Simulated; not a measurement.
**TiTe2 in the CdI2 structure: parallel and opposed starts**

Several magnetic starts are tried on TiTe2 in the CdI2 structure.

Program: an electronic-structure code. Level of theory: PBE with U = 2.4 eV on Ti d, ortho-atomic projectors; plane waves, U on orthogonalised atomic orbitals unless named otherwise, collinear spin, no spin–orbit coupling. Results are calculated unless marked as measured.

This is a report of a sequence of runs, with most program output left out.

## (1) Starting point

The structure is trigonal, space group P-3m1 (No. 164). The conventional cell has a = 3.714 Å, b = 3.714 Å, c = 6.219 Å, α = 90.00°, β = 90.00°, γ = 120.00°. Nearest to Ti lie 6 Te at 2.74 Å. Te has 3 Ti at 2.74 Å nearest. CdI2 prototype, lattice guessed from radii. Farther neighbours and most contacts between anions are not listed.

This cell was built for the study (CdI2 prototype, lattice guessed from radii), not taken from an experiment; the compound need not form in this structure.

The cell was relaxed beforehand under PBEsol with U = 3 eV on Ti d, ortho-atomic projectors, D3(BJ) dispersion, from parallel moments.

## (2) Probe run

One run in the crystal's own cell, under PBE with U = 2.4 eV on Ti d, ortho-atomic projectors, shows which elements keep a moment. Transition or f elements with 0.3 μB or more enter the spin model; moments induced on other atoms do not.

Input file input.yaml:

```yaml
crystal:
  lattice:
    - [3.714426536, 0.0, 0.0]
    - [-1.857213268, 3.216787741, 0.0]
    - [0.0, 0.0, 6.219434904]
  atoms:
    - { symbol: Ti, position: [0.0, 0.0, 0.0], spin: 1.0 }
    - { symbol: Te, position: [0.333333333, 0.666666667, 0.27374967] }
    - { symbol: Te, position: [0.666666667, 0.333333333, 0.72625033] }
magnetization:
  spin_polarized: true
kpoints:
  mp_grid: { grid: [8, 8, 4] }
hamiltonian:
  xc: pbe
  hubbard:
    sites: [{ species: Ti, l: d, u_eff: 2.4 }]
    projectors: ortho-atomic
scf:
  occupations: { method: fermi_dirac, width: 0.05 }
output:
  eigenvalues: true
```

Run with:

```console
> dft run input.yaml --threads 4 --pin off --max-ram 8192MiB --backend cpu --events-out ev --progress --plain --runs-dir out
```

Wall time 52 s (4 threads of Arm Neoverse V1, shared host); peak memory 1 GiB.

Spin moment in the sphere by atom:

| atom | spin moment in the sphere (μB) |
| --- | --- |
| Ti1 | 0.131 |
| Te2 | -0.018 |
| Te3 | -0.018 |

The run ends weakly magnetic; no element reaches 0.3 μB.

## (3) Parallel start

The parallel start is run again with a narrower occupation width, which is kinder to small moments.

input.yaml: that of step 2 with these lines changed.

```diff
@@ -19,3 +19,3 @@
 scf:
-  occupations: { method: fermi_dirac, width: 0.05 }
+  occupations: { method: fermi_dirac, width: 0.04 }
 output:
```

The job ended after 50 s (4 threads; peak memory 1 GiB).

Spin moment in the sphere by atom:

| atom | spin moment in the sphere (μB) |
| --- | --- |
| Ti1 | 0.150 |
| Te2 | -0.020 |
| Te3 | -0.020 |

The run ends weakly magnetic.

## (4) Compensated q=(0,0,1/2) +− start

Some crystals lose a parallel moment but keep an opposed one, so this pattern is tried.

input.yaml, the sections that differ from step 3:

```yaml
crystal:
  lattice:
    - [3.714426536, 0.0, 0.0]
    - [-1.857213268, 3.216787741, 0.0]
    - [0.0, 0.0, 12.438869808]
  atoms:
    - { symbol: Ti, position: [0.0, 0.0, 0.0], spin: 1.0 }
    - { symbol: Ti, position: [0.0, 0.0, 0.5], spin: -1.0 }
    - { symbol: Te, position: [0.333333333, 0.666666667, 0.136874835] }
    - { symbol: Te, position: [0.333333333, 0.666666667, 0.636874835] }
    - { symbol: Te, position: [0.666666667, 0.333333333, 0.363125165] }
    - { symbol: Te, position: [0.666666667, 0.333333333, 0.863125165] }
kpoints:
  mp_grid: { grid: [8, 8, 2] }
output:
  eigenvalues: true
  write_density: true
  write_potential: true
  elf: true
  volumetric_format: npy
# magnetization, hamiltonian, scf: as in step 3
```

Wall time 6.7 s (4 threads); peak memory 0.71 GiB.

Spin moment in the sphere by atom:

| atom | spin moment in the sphere (μB) |
| --- | --- |
| Ti1 | 0.163 |
| Ti2 | -0.163 |
| Te3 | -0.020 |
| Te4 | 0.020 |
| Te5 | 0.020 |
| Te6 | -0.020 |

The run ends antiferromagnetic.

## (5) Compensated q=(0,1/2,1/2) +− start

This run holds the same structure in another cell (b 3.714 → 7.429 Å, c 12.439 → 7.244 Å, α 90.0 → 59.2°, β 90.0 → 104.9°).

input.yaml, the sections that differ from step 4:

```yaml
crystal:
  lattice:
    - [3.714426536, 0.0, 0.0]
    - [-3.714426536, 6.433575482, 0.0]
    - [-1.857213268, 3.216787741, 6.219434904]
  atoms:
    - { symbol: Ti, position: [0.0, 0.0, 0.0], spin: 1.0 }
    - { symbol: Ti, position: [0.0, 0.5, 0.0], spin: -1.0 }
    - { symbol: Te, position: [0.333333333, 0.1964584985, 0.27374967] }
    - { symbol: Te, position: [0.333333333, 0.6964584985, 0.27374967] }
    - { symbol: Te, position: [0.666666667, 0.8035415015, 0.72625033] }
    - { symbol: Te, position: [0.666666667, 0.3035415015, 0.72625033] }
kpoints:
  mp_grid: { grid: [10, 5, 10] }
output:
  eigenvalues: true
# magnetization, hamiltonian, scf: as in step 4
```

Run time: 2.2 min. Hardware: 4 threads; peak memory 2.5 GiB; 8.4 min of CPU time.

No atom keeps a moment above 0.05 μB.

The run ends non-magnetic.

## (6) What came out

- start “parallel +”: weakly magnetic, largest moment 0.15 μB, 0.3 meV an atom
- start “compensated q=(0,0,1/2) +−”: antiferromagnetic, largest moment 0.163 μB, 0.0 meV an atom
- start “compensated q=(0,1/2,1/2) +−”: non-magnetic, largest moment 0 μB, 3.2 meV an atom

In words: TiTe2 in the CdI2 structure kept no moment of 0.3 μB in the first parallel run. Of the further starts the lowest ends antiferromagnetic, with moments up to 0.16 μB. Moments of this size hang on the mesh and the occupation width. Energies are taken at zero occupation width, and those of different cells carry their own mesh errors. The cell was built from a prototype and relaxed; a distortion that needs a larger cell, or another structure that the compound may prefer, is not captured.

[Logs and program files are shortened in this print: banners, set-up blocks, solver, clock and traceback lines can be left out without a mark of their own.]

[Logs are printed without paths, hosts, clocks, repeated set-up lines and the standing remarks that a program may print on its own settings, such as how far it seeks lower states.]

[Hosts, paths, dates, database ids (printed as entryN), source tags and the programs' standing remarks are cut or masked in the printed files.]

[Where a cell is said to come from a database of computed structures, the database is the Materials Project.]
